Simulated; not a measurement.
# 4-layer 2H-WSTe (2H stacking) in a perpendicular field

Wanted: the out-of-plane response of the 4-layer 2H-WSTe (2H stacking). A positive field points along +c.

Calculated with an electronic-structure code; plane-wave DFT, PBE-D3(BJ), built-in PAW (set soft_1); PAW set soft_1.

Report form: the programs' logs are mostly left out.

### Step 1. Set-up

The cell holds 12 atoms: 4 Te, 4 W and 4 S. Its edges and angles: a = 3.365 Å, b = 3.365 Å, c = 79.605 Å, α = 90.0°, β = 90.0°, γ = 120.0°. Regions: layer 1: 2H-WSTe, 3 atoms (1 Te, 1 W and 1 S); layer 2: 2H-WSTe, 3 atoms (1 Te, 1 W and 1 S); layer 3: 2H-WSTe, 3 atoms (1 Te, 1 W and 1 S); layer 4: 2H-WSTe, 3 atoms (1 Te, 1 W and 1 S). Vacuum lies along c.

### Step 2. Relaxing the slab

The starting cell is a guess, so the in-plane lattice and the atoms are relaxed first, with the slab cut off from its images along the normal.

The input, input.yaml:

```yaml
crystal:
  lattice:
    - [3.365, 0.0, 0.0]
    - [-1.6825, 2.9141754837, 0.0]
    - [0.0, 0.0, 79.6046007688]
  atoms:
    - { symbol: Te, position: [0.3333333333, 0.6666666667, 0.3473417332] }
    - { symbol: W, position: [0.0, 0.0, 0.3736734868] }
    - { symbol: S, position: [0.3333333333, 0.6666666667, 0.3939929337] }
    - { symbol: Te, position: [0.0, 0.0, 0.4335635109] }
    - { symbol: W, position: [0.3333333333, 0.6666666667, 0.4598952645] }
    - { symbol: S, position: [0.0, 0.0, 0.4802147114] }
    - { symbol: Te, position: [0.3333333333, 0.6666666667, 0.5197852886] }
    - { symbol: W, position: [0.0, 0.0, 0.5461170422] }
    - { symbol: S, position: [0.3333333333, 0.6666666667, 0.5664364891] }
    - { symbol: Te, position: [0.0, 0.0, 0.6060070663] }
    - { symbol: W, position: [0.3333333333, 0.6666666667, 0.6323388199] }
    - { symbol: S, position: [0.0, 0.0, 0.6526582668] }
  periodic: [true, true, false]
kpoints:
  mp_grid: { grid: [12, 12, 1] }
hamiltonian:
  xc: pbe
  dispersion: d3bj
  pseudopotentials: { kind: paw, paw: { folder: soft_1 } }
scf:
  occupations: { method: fermi_dirac, width: 0.05 }
  convergence: { dr2_threshold: 1.0e-09 }
relax:
  f_tol: 0.004
  max_steps: 90
  cell: {}
output:
  write_potential: true
  write_density: true
  volumetric_format: npy
```

Command:

```sh
$ dft run input.yaml --threads 4 --pin off --max-ram 8192MiB --backend cpu --events-out ev --progress --plain --runs-dir out
```

It took 12 min on 4 threads of Arm Neoverse V1, shared host; peak memory 2.5 GiB.

Step by step:

| step | energy less that of the first step (eV) | largest force component (eV/Å) | volume (Å³) |
| --- | --- | --- | --- |
| 1 | 0.0000 | 2.1380 | 780.62 |
| 2 | -1.4185 | 0.9660 | 760.65 |
| 3 | -1.5600 | 0.1865 | 759.35 |
| 4 | -1.6056 | 0.0874 | 760.33 |
| 5 | -1.6280 | 0.1152 | 759.39 |
| 6 | -1.6229 | 0.1461 | 760.43 |
| 7 | -1.6405 | 0.0174 | 761.10 |
| 8 | -1.6408 | 0.0310 | 761.42 |
| 9 | -1.6409 | 0.0066 | 761.36 |
| 10 | -1.6409 | 0.0017 | 761.55 |
| 11* | -1.6392 | 0.0019 | 761.55 |

Relaxation steps marked * repeat the geometry before them on a plane-wave basis chosen anew for their cell, so energy and pressure can jump there. Relaxation step 6 was tried and not accepted.

Forces are held to the 6 operations that the run works with; a distortion that breaks them can't arise in this run.

```
cell as run  before  after  change
      a (Å)   3.365  3.324  -1.2 %
      b (Å)   3.365  3.324  -1.2 %
```

The atoms that moved most (Å, along periodic axes as changes of fractional coordinates times the final cell, across vacuum about the mean position):

```
atom     dx     dy      dz  length
 Te1  0.000  0.000   0.780   0.780
 S12  0.000  0.000  -0.775   0.775
 W11  0.000  0.000  -0.637   0.637
  W2  0.000  0.000   0.611   0.611
  S3  0.000  0.000   0.479   0.479
Te10  0.000  0.000  -0.468   0.468
 Te4  0.000  0.000   0.370   0.370
  S9  0.000  0.000  -0.355   0.355
```

This step gave:

- energy at zero smearing: -73081.9393 eV

The lattice constant a goes from 3.365 to 3.324 Å.

### Step 3. Atoms held, field 0

A sawtooth potential applies the field, turning back in the middle of the vacuum. With the dipole correction the typed value is the field outside the slab. The induced dipole is small, so the SCF threshold is tight.

The cell differs from the one that the last finished run ended in (c 79.605 → 40.750 Å).

The input, input.yaml:

```yaml
crystal:
  lattice:
    - [3.3236422797, 0.0, 0.0]
    - [-1.6618211398, 2.8783586473, 0.0]
    - [0.0, 0.0, 40.7500073753]
  atoms:
    - { symbol: Te, position: [0.3333333333, 0.6666666667, 0.2208588557] }
    - { symbol: W, position: [0.0, 0.0, 0.2681411027] }
    - { symbol: S, position: [0.3333333333, 0.6666666667, 0.3046034396] }
    - { symbol: Te, position: [0.0, 0.0, 0.3792288922] }
    - { symbol: W, position: [0.3333333333, 0.6666666667, 0.4264471433] }
    - { symbol: S, position: [0.0, 0.0, 0.462881129] }
    - { symbol: Te, position: [0.3333333333, 0.6666666667, 0.5373917731] }
    - { symbol: W, position: [0.0, 0.0, 0.5846181882] }
    - { symbol: S, position: [0.3333333333, 0.6666666667, 0.6210068963] }
    - { symbol: Te, position: [0.0, 0.0, 0.6955417031] }
    - { symbol: W, position: [0.3333333333, 0.6666666667, 0.7428304744] }
    - { symbol: S, position: [0.0, 0.0, 0.7791411443] }
kpoints:
  mp_grid: { grid: [18, 18, 1] }
  band_path:
    path: [[0, 0, 0], [0.5, 0, 0], [0.33333333, 0.33333333, 0], [0, 0, 0]]
    npoints: 16
hamiltonian:
  xc: pbe
  dispersion: d3bj
  pseudopotentials: { kind: paw, paw: { folder: soft_1 } }
scf:
  occupations: { method: fermi_dirac, width: 0.02585 }
  convergence: { dr2_threshold: 1.0e-10 }
efield:
  axis: 3
  dipole_correction: true
  ramp_position: 0.97
  ramp_width: 0.06
  amplitude: 0
output:
  dos: { projected: true, e_range: [-6, 5] }
  write_potential: true
  write_density: true
  volumetric_format: npy
  elf: true
```

Run time: 2 min. Hardware: 4 threads; peak memory 1.9 GiB.

This step gave:

```yaml
energy_at_zero_smearing: -73081.9433 eV
work_function_upper_face: 5.679 eV
work_function_lower_face: 3.092 eV
dipole_along_the_normal: -0.1368 e·Å
step_between_the_vacuum_levels: 2.587 eV
```

Running mean over a fixed 2.7 Å (it still follows the layers) of the planar mean; the ramp of the sawtooth is left out. Electron's electrostatic potential energy less the Fermi level against z:

z (Å), electron's electrostatic potential energy less the Fermi level (eV) and a bar from the least value:
```
        4        3.1 #########################
        6        3.0 #########################
        8       -3.2 ##############
       10      -10.4 
       12       -8.9 ###
       14       -2.4 ###############
       16       -9.1 ###
       18      -10.0 #
       20       -1.9 ################
       22       -6.7 #######
       24       -9.6 ##
       26       -2.2 ###############
       28       -4.6 ###########
       30       -9.2 ##
       32       -3.3 #############
       34        5.4 #############################
       36        5.7 ##############################
```

The density of states has structure finer than the step of the table below, so its rows give means over 0.2 eV, whole bins alone (the curve runs from -6 to 1.99 eV). Peaks (eV: height): -5.48: 16.4, -4.98: 16.3, -4.57: 14.6, -4.02: 15.5, -3.71: 14.1, -1.86: 17.4, 1.88: 20.7.

Table of density of states by energy, zero at the Fermi level; means over each step:

```csv
energy (eV),density of states (states/eV a cell)
-5.8,7.15
-5.6,7.03
-5.4,9.58
-5.2,8.82
-5.0,9.89
-4.8,7.42
-4.6,10.5
-4.4,8.84
-4.2,10.3
-4.0,10.8
-3.8,9.35
-3.6,8.79
-3.4,12.1
-3.2,8.91
-3.0,8.69
-2.8,8.40
-2.6,9.08
-2.4,8.28
-2.2,8.42
-2.0,8.80
-1.8,12.3
-1.6,6.87
-1.4,8.88
-1.2,5.67
-1.0,8.21
-0.8,2.74
-0.6,4.46
-0.4,4.82
-0.2,1.16
0.0,1.40
0.2,3.09
0.4,2.78
0.6,3.64
0.8,4.55
1.0,9.32
1.2,8.34
1.4,9.18
1.6,10.5
1.8,12.7
```

Projected DOS per atom over height of the atomic layer and energy from the Fermi level. Layers: Te W S Te W S Te W S Te W S from below.

Ten even steps from '0' (0.00 states/eV) to '9' (3.21 states/eV), each cell a mean:
```
031142291140
032191130130
291130140000
130140000000
150000000000
010000000000
000000000162
000000020131
000020262130
010252130120
262140130422
120120321321
130321422110
120422111133
422111122235
311122134112
122134223234
133223122112
223112123011
212223112223
223112111222
112111223211
```
Columns: height of the atomic layer (Å) from 9 to 31.8 (not evenly spaced); rows upwards: energy from the Fermi level (eV) from -5.96 to 1.96.

The electronic bands at the labelled points (eV, zero at the Fermi level):

| point | band 69 | band 70 | band 71 | band 72 | band 73 | band 74 | band 75 | band 76 |
| --- | --- | --- | --- | --- | --- | --- | --- | --- |
| Γ | -0.81 | -0.48 | -0.19 | 0.14 | 1.40 | 1.40 | 1.85 | 1.85 |
| halfway | -1.50 | -1.23 | -1.02 | -0.72 | 0.29 | 0.88 | 1.10 | 1.27 |
| M | -1.47 | -1.11 | -0.93 | -0.59 | 0.80 | 1.03 | 1.41 | 1.47 |
| halfway | -1.70 | -1.25 | -0.88 | -0.36 | 0.57 | 1.02 | 1.32 | 1.38 |
| K | -1.56 | -1.12 | -0.76 | -0.26 | 0.14 | 0.60 | 0.95 | 0.95 |
| halfway | -1.59 | -1.36 | -1.00 | -0.45 | 0.03 | 0.54 | 0.92 | 0.96 |
| Γ | -0.81 | -0.48 | -0.19 | 0.14 | 1.40 | 1.40 | 1.85 | 1.85 |

Valence density in the ca plane at fractional y = 0.667, with atoms of Te and S and W within 0.2 Å of it. It is the smooth field of the valence electrons, not physical close to the nuclei.

Ten steps, logarithmic in the rise over the least value, from '0' (0 e/Å³) to '9' (14 e/Å³), each cell a mean:
```
00000000000000000111222233322110001223322222
00000000000000000011122233321110001233332222
00000000000000000122222223222221001123322222
00000000000000001234433222233432100112222355
00000000000000001358863222244443210011223577
00000000000000002479984222344244210011124677
00000000000000002369974222344344210011123677
00000000000000001246653222234443100112223466
00000000000000001123332222223321101122222233
```
Columns run along c (16.0 Å, from fractional 0.05 to 0.44 of the cell), rows up along a (3.3 Å). Atoms in or near the plane, at fractional coordinates: Te at (0.22, 0.33), S at (0.30, 0.33), W at (0.43, 0.33).

Electrostatic potential energy in the ca plane at fractional y = 0.667, with atoms of Te and S and W within 0.2 Å of it. With pseudopotentials it is smooth inside the atoms' cores, unlike the true potential.

Ten even steps from '0' (-35 eV) to '9' (11 eV), each cell a mean:
```
99999999999999999998888765688999999865578888
99999999999999999999998765679999999864578999
99999999999999999987788876788899999876678877
99999999999999999853247888876568999988887532
99999999999999998625524888851015999999986100
99999999999999998439953799830103899999985000
99999999999999998538833889840004899999985000
99999999999999999732226888873237999998887310
99999999999999999875568877788789999887788765
```
Columns run along c (16.0 Å, from fractional 0.05 to 0.44 of the cell; values clipped at the 3rd and 97th percentile), rows up along a (3.3 Å). Atoms in or near the plane, at fractional coordinates: Te at (0.22, 0.33), S at (0.30, 0.33), W at (0.43, 0.33).

ELF in the ca plane at fractional y = 0.667, with atoms of Te and S and W within 0.2 Å of it. It is the smooth field of the valence electrons, not physical close to the nuclei.

Values, 5 rows by 16 columns, each cell a mean:
```
0.00 0.00 0.00 0.00 0.01 0.05 0.23 0.37 0.22 0.26 0.24 0.10 0.39 0.54 0.51 0.33
0.00 0.00 0.00 0.00 0.02 0.25 0.52 0.48 0.34 0.25 0.57 0.39 0.28 0.53 0.49 0.28
0.00 0.00 0.00 0.00 0.12 0.67 0.56 0.20 0.41 0.41 0.56 0.81 0.14 0.27 0.34 0.57
0.00 0.00 0.00 0.00 0.15 0.72 0.50 0.10 0.37 0.42 0.34 0.82 0.16 0.18 0.32 0.50
0.00 0.00 0.00 0.00 0.05 0.44 0.63 0.43 0.42 0.31 0.73 0.62 0.20 0.47 0.44 0.39
```
Columns run along c (16.0 Å, from fractional 0.05 to 0.44 of the cell), rows up along a (3.3 Å). Atoms in or near the plane, at fractional coordinates: Te at (0.22, 0.33), S at (0.30, 0.33), W at (0.43, 0.33).

The work function of the upper face is 5.68 eV.

### Step 4. Atoms held, field 0.1 V/Å

input.yaml: that of step 3 with these lines changed.

```diff
@@ -35,5 +35,4 @@
   ramp_width: 0.06
-  amplitude: 0
+  amplitude: 0.1
 output:
-  dos: { projected: true, e_range: [-6, 5] }
   write_potential: true
@@ -41,2 +40 @@
   volumetric_format: npy
-  elf: true
```

It took 2 min on 4 threads; peak memory 1.8 GiB.

The dipole is -0.00340 e·Å, 0.133 e·Å from its value without field.

### Step 5. Single point, field -0.1 V/Å

input.yaml: that of step 4 with these lines changed.

```diff
@@ -35,3 +35,3 @@
   ramp_width: 0.06
-  amplitude: 0.1
+  amplitude: -0.1
 output:
```

It took 1.9 min on 4 threads; peak memory 1.8 GiB; 7.7 min of CPU time.

The dipole is -0.270 e·Å, -0.133 e·Å from its value without field.

### Step 6. Atoms held, field 0.2 V/Å

input.yaml: that of step 5 with these lines changed.

```diff
@@ -35,3 +35,3 @@
   ramp_width: 0.06
-  amplitude: -0.1
+  amplitude: 0.2
 output:
```

Wall time 2 min (4 threads); peak memory 1.8 GiB.

The dipole is 0.130 e·Å, 0.267 e·Å from its value without field.

### Step 7. Atoms held, field 0.3 V/Å

input.yaml: that of step 6 with these lines changed.

```diff
@@ -35,3 +35,3 @@
   ramp_width: 0.06
-  amplitude: 0.2
+  amplitude: 0.3
 output:
```

Wall time 2.1 min (4 threads); peak memory 1.8 GiB; 8.3 min of CPU time.

The dipole is 0.264 e·Å, 0.400 e·Å from its value without field.

### Step 8. Response, atoms held

This step: plane-wave DFT, PBE-D3(BJ), built-in PAW (set soft_1); response to a field along the normal, atoms held; PAW set soft_1.

The dipoles give the slope, and the difference of two potentials shows where the field is screened.

Numbers from this step:

| Quantity | Value |
| --- | --- |
| equivalent conductor thickness p/(ε₀AE) | 25.22 Å |
| distance between the outer atoms | 22.75 Å |

Table of dipole of the cell by applied field:

```
applied field (V/Å)  dipole of the cell (e·Å)
             -0.100                    -0.270
              0.000                    -0.137
              0.100                  -0.00340
              0.200                     0.130
              0.300                     0.264
```

Local field over the applied field, running mean. From the potentials at -0.1 and 0.1 V/Å; running mean over 2.8 Å. Local field over applied field against z:

| z (Å) | local field over applied field |
| --- | --- |
| 5 | 0.988 |
| 6 | 0.921 |
| 7 | 0.684 |
| 8 | 0.358 |
| 9 | 0.0930 |
| 10 | 0.0190 |
| 11 | 0.0126 |
| 12 | 0.0109 |
| 13 | 0.0108 |
| 14 | 0.0124 |
| 15 | 0.00700 |
| 16 | 0.00160 |
| 17 | 5.7e-4 |
| 18 | 4.8e-4 |
| 19 | -6.2e-4 |
| 20 | -0.00103 |
| 21 | -8.6e-4 |
| 22 | -4.6e-4 |
| 23 | -3.1e-4 |
| 24 | -6.4e-4 |
| 25 | -0.00205 |
| 26 | -0.00551 |
| 27 | -0.00837 |
| 28 | -0.00944 |
| 29 | 7.3e-4 |
| 30 | 0.00458 |
| 31 | 0.0482 |
| 32 | 0.237 |
| 33 | 0.564 |
| 34 | 0.858 |
| 35 | 0.978 |
| 36 | 0.997 |

The induced electron density oscillates, so the rows of the table below give means over windows of 1 Å about each position, cut where the curve ends. Its maxima inside the range that stand out by 2 % of the span (Å: e/Å³ per V/Å): 7.8: 0.00355, 8.9: 8.3e-4, 10.9: 9.2e-4, 11.9: 5.3e-5, 14.3: 1.2e-4, 29.9: 2.4e-4, 30.7: 0.00135, 31.8: -2.8e-4. Its minima: 8.6: 6.7e-4, 10.2: -8.7e-4, 11.5: -1.3e-4, 12.9: -1.5e-4, 29.4: -3.5e-4, 30.3: -7.5e-4, 31.4: -0.00137, 32.7: -0.00387.

Electrons, planar mean, per unit field. The induced electron density by z; means over each step:

z (Å), induced electron density (e/Å³ per V/Å) and a bar from the least value:
```
        5    0.00005 ################
        6    0.00039 ##################
        7    0.00196 ###########################
        8    0.00261 ##############################
        9    0.00060 ###################
       10   -0.00043 ##############
       11    0.00033 ##################
       12    0.00000 ################
       13   -0.00012 ###############
       14    0.00007 ################
       15    0.00005 ################
       16   -0.00001 ################
       17    0.00000 ################
       18    0.00001 ################
       19    0.00000 ################
       20    0.00001 ################
       21   -0.00001 ################
       22    0.00000 ################
       23    0.00000 ################
       24   -0.00001 ################
       25    0.00002 ################
       26    0.00004 ################
       27    0.00000 ################
       28    0.00001 ################
       29   -0.00011 ###############
       30   -0.00016 ###############
       31   -0.00011 ###############
       32   -0.00134 #########
       33   -0.00302 
       34   -0.00073 ############
       35   -0.00010 ################
       36   -0.00001 ################
```

By hand: between -0.1 and 0.1 V/Å the dipole changes by 0.2667 e·Å, a slope of 1.333 e·Å²/V. A perfect conductor of thickness t has p = ε₀AEt, so t = 180.95 × 1.333 / 9.567 = 25.22 Å (e/ε₀ = 180.95 V·Å, A in Å²).

The induced dipole is that of a conductor 25.22 Å thick.

### Step 9. Results

```
gap without field                          : none
work function, upper face                  : 5.68 eV
step between the vacuum levels             : 2.59 eV
equivalent conductor thickness, atoms held : 25.2 Å
```

In words: The induced dipole equals that of a perfect conductor 25.22 Å thick, while the outer atoms lie 22.75 Å apart. The two faces differ: the vacuum level above lies 2.59 eV higher than the one below. There is no gap over 0.03 eV, with or without the field. The main runs have no spin polarisation; a magnetic state could lie lower and would change these results. Spin-orbit coupling is left out, which matters for the bands of elements this heavy.

[Logs are printed without paths, hosts, clocks, repeated set-up lines and the standing remarks that a program may print on its own settings, such as how far it seeks lower states.]

[Hosts, paths, dates, database ids (printed as entryN), source tags and the programs' standing remarks are cut or masked in the printed files.]

[Maps of the electrostatic potential energy from the program leave out the sawtooth potential of an applied field or a dipole correction, so their vacuum need not be flat; planar profiles and work functions include it.]

[The density of states shown here was stored with 400 of the rows of the run's finer table, so its peaks can read low, often by over a quarter, or be missed, and its means over a window can be off by a tenth or more.]
